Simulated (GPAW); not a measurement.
```cif
data_hf4b
_symmetry_space_group_name_H-M 'P 1'
_symmetry_Int_Tables_number 1
_cell_length_a 3.2000
_cell_length_b 3.2000
_cell_length_c 25.4087
_cell_angle_alpha 90.000
_cell_angle_beta 90.000
_cell_angle_gamma 60.000
_cell_volume 225.33
loop_
_atom_site_label
_atom_site_type_symbol
_atom_site_fract_x
_atom_site_fract_y
_atom_site_fract_z
_atom_site_occupancy
Hf1 Hf 0.66667 0.66667 0.31485 1
Hf2 Hf 0.00000 0.00000 0.41447 1
Hf3 Hf 0.66667 0.66667 0.51567 1
Hf4 Hf 0.00000 0.00000 0.61931 1
B5 B 0.33333 0.33333 0.67908 1
_calc_subject 'Work function of B/Hf(0001) at several levels'
_calc_method 'GPAW, PAW setups; slab in vacuum (and 2 further levels or steps)'
_calc_program 'GPAW 26.7.0'
_calc_settings_of_one_run 'mode pw, cutoff 500 eV, PBE, k mesh (11, 11), fermi-dirac smearing, smearing width 0.1 eV, nbands 200, dipole on, probe 5.8 Å'
_calc_cost '9 runs, 76 min in all on 1 thread of Arm Neoverse V1, shared host (the runs of this entry)'
_calc_notes 'The in-plane lattice was kept as typed, which isn’t the functional’s own and leaves some strain; spin-orbit coupling and temperature are left out.'
_calc_work_function_upper_and_lower_face '5.576 and 4.347 eV'
_calc_dipole_along_the_normal '-0.0606 e Å'
```

[Logs are printed without paths, hosts, clocks, repeated set-up lines and the standing remarks that a program may print on its own settings, such as how far it seeks lower states.]

[Hosts, paths, dates, database ids (printed as entryN), source tags and the programs' standing remarks are cut or masked in the printed files.]
